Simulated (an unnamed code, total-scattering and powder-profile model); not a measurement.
# Local structure from G(r)

The sample is crystalline MgBe3S4. G(r) = 4πr[ρ(r) − ρ₀] is calculated in real space: each pair gives a Gaussian of variance (Ui + Uj)(1 − δ₂/r² + Qbroad²r²) and weight bi bj/⟨b⟩², damped by exp(−(Qdamp r)²/2) and cut at Qmax. Settings: X-ray weights (bi = Z), Uiso S 0.0117, Mg 0.014, Be 0.017 Å², Qmax 20 Å⁻¹, Qdamp 0.03 Å⁻¹, Qbroad 0.017 Å⁻¹, δ₂ 1 Å², r up to 12.0 Å.

r in Å, G in Å⁻²: 0.90 -0.7, 1.00 -0.8, 1.10 -0.8, 1.20 -0.9, 1.30 -1.0, 1.40 -1.1, 1.50 -1.1, 1.60 -1.2, 1.70 -1.3, 1.80 -1.2, 1.90 -0.9, 2.00 -0.3, 2.10 0.5, 2.20 1.0, 2.30 1.0, 2.40 0.5, 2.50 -0.4, 2.60 -1.3, 2.70 -1.9, 2.80 -2.1, 2.90 -2.2, 3.00 -2.1, 3.10 -1.8, 3.20 -0.9, 3.30 0.8, 3.40 3.1, 3.50 4.9, 3.60 4.8, 3.70 3.0, 3.80 1.2, 3.90 0.5, 4.00 0.7, 4.10 0.8, 4.20 0.7, 4.30 0.1, 4.40 -1.0, 4.50 -2.1, 4.60 -2.8, 4.70 -2.7, 4.80 -1.9, 4.90 -0.8, 5.00 0.0, 5.10 0.4, 5.20 0.4, 5.30 0.4, 5.40 0.1, 5.50 -0.5, 5.60 -1.3, 5.70 -1.8, 5.80 -1.6, 5.90 -1.0, 6.00 -0.1, 6.10 0.8, 6.20 1.8, 6.30 2.2, 6.40 1.9, 6.50 1.1, 6.60 0.5, 6.70 0.3, 6.80 0.3, 6.90 0.4, 7.00 0.7, 7.10 1.4, 7.20 1.6, 7.30 1.1, 7.40 0.1, 7.50 -0.7, 7.60 -1.4, 7.70 -1.7, 7.80 -1.4, 7.90 -0.8, 8.00 -0.5, 8.10 -0.8, 8.20 -1.4, 8.30 -1.8, 8.40 -1.6, 8.50 -0.8, 8.60 0.1, 8.70 0.6, 8.80 0.3, 8.90 -0.3, 9.00 -0.6, 9.10 0.0, 9.20 1.5, 9.30 3.1, 9.40 3.7, 9.50 2.9, 9.60 1.5, 9.70 0.2, 9.80 -0.6, 9.90 -0.9, 10.00 -0.8, 10.10 -0.7, 10.20 -0.7, 10.30 -0.9, 10.40 -1.1, 10.50 -1.4, 10.60 -1.7, 10.70 -1.9, 10.80 -1.7, 10.90 -0.9, 11.00 0.5, 11.10 2.1, 11.20 2.9, 11.30 2.6, 11.40 1.5, 11.50 0.5, 11.60 -0.3, 11.70 -1.0, 11.80 -1.6

**Question.** Assign the peaks at low r and give the coordination.

| maximum (Å) | G (Å⁻²) | heaviest pairs near it |
| --- | --- | --- |
| 2.26 | 1.1 | S–Mg 2.359 to 2.388 Å, 0.8 per S on average; S–Be 2.057 to 2.200 Å, 3 per S on average |
| 3.55 | 5.2 | S–S 3.448 to 3.648 Å, 7.5 per S on average; Mg–Be 3.618 Å, 5 per Mg on average |

Weights bi bj/⟨b⟩² an atom pair: S–S 2.12, S–Mg 1.59, S–Be 0.53, Mg–Mg 1.19, Mg–Be 0.40, Be–Be 0.13.

Further pairs under 3.3 Å, not among the heaviest above: S–Mg 2.413 Å, 0.2 per S; S–S 3.291 Å, 1 per S.

Below the shortest distance G follows −4πρ₀r with ρ₀ = 0.0606 Å⁻³, a slope of -0.762 Å⁻³. The cut at Qmax adds ripples of period 2π/Qmax = 0.31 Å.

The structure:

Space group Pm (no. 6), a = 5.8866 Å, b = 3.5600 Å, c = 6.2980 Å, β = 90.04°.

```
site  atom       x    y       z
  1a     S  0.6365    0  0.6957
  1b     S  0.6432  1/2  0.1352
  1b     S  0.1336  1/2  0.8363
  1a     S  0.0871    0  0.3400
  1a    Mg  0.4970    0  0.3395
  1a    Be  0.9994    0  0.6784
  1b    Be  0.9957  1/2  0.1622
  1b    Be  0.5035  1/2  0.8357
```

A made-up structure: cell and coordinates come from a PBE relaxation of a made-up starting structure.

Measured cost: 7.1 s on 4 threads of AMD EPYC 9B45 (Zen 5), shared host (unnamed code, cell relaxation, PBE, MgBe3S4, 8 atoms, k-mesh 5×7×4, cutoff 420 eV).

[Logs are printed without paths, hosts, clocks, repeated set-up lines and the standing remarks that a program may print on its own settings, such as how far it seeks lower states.]

[A formula made up here can match a known compound.]
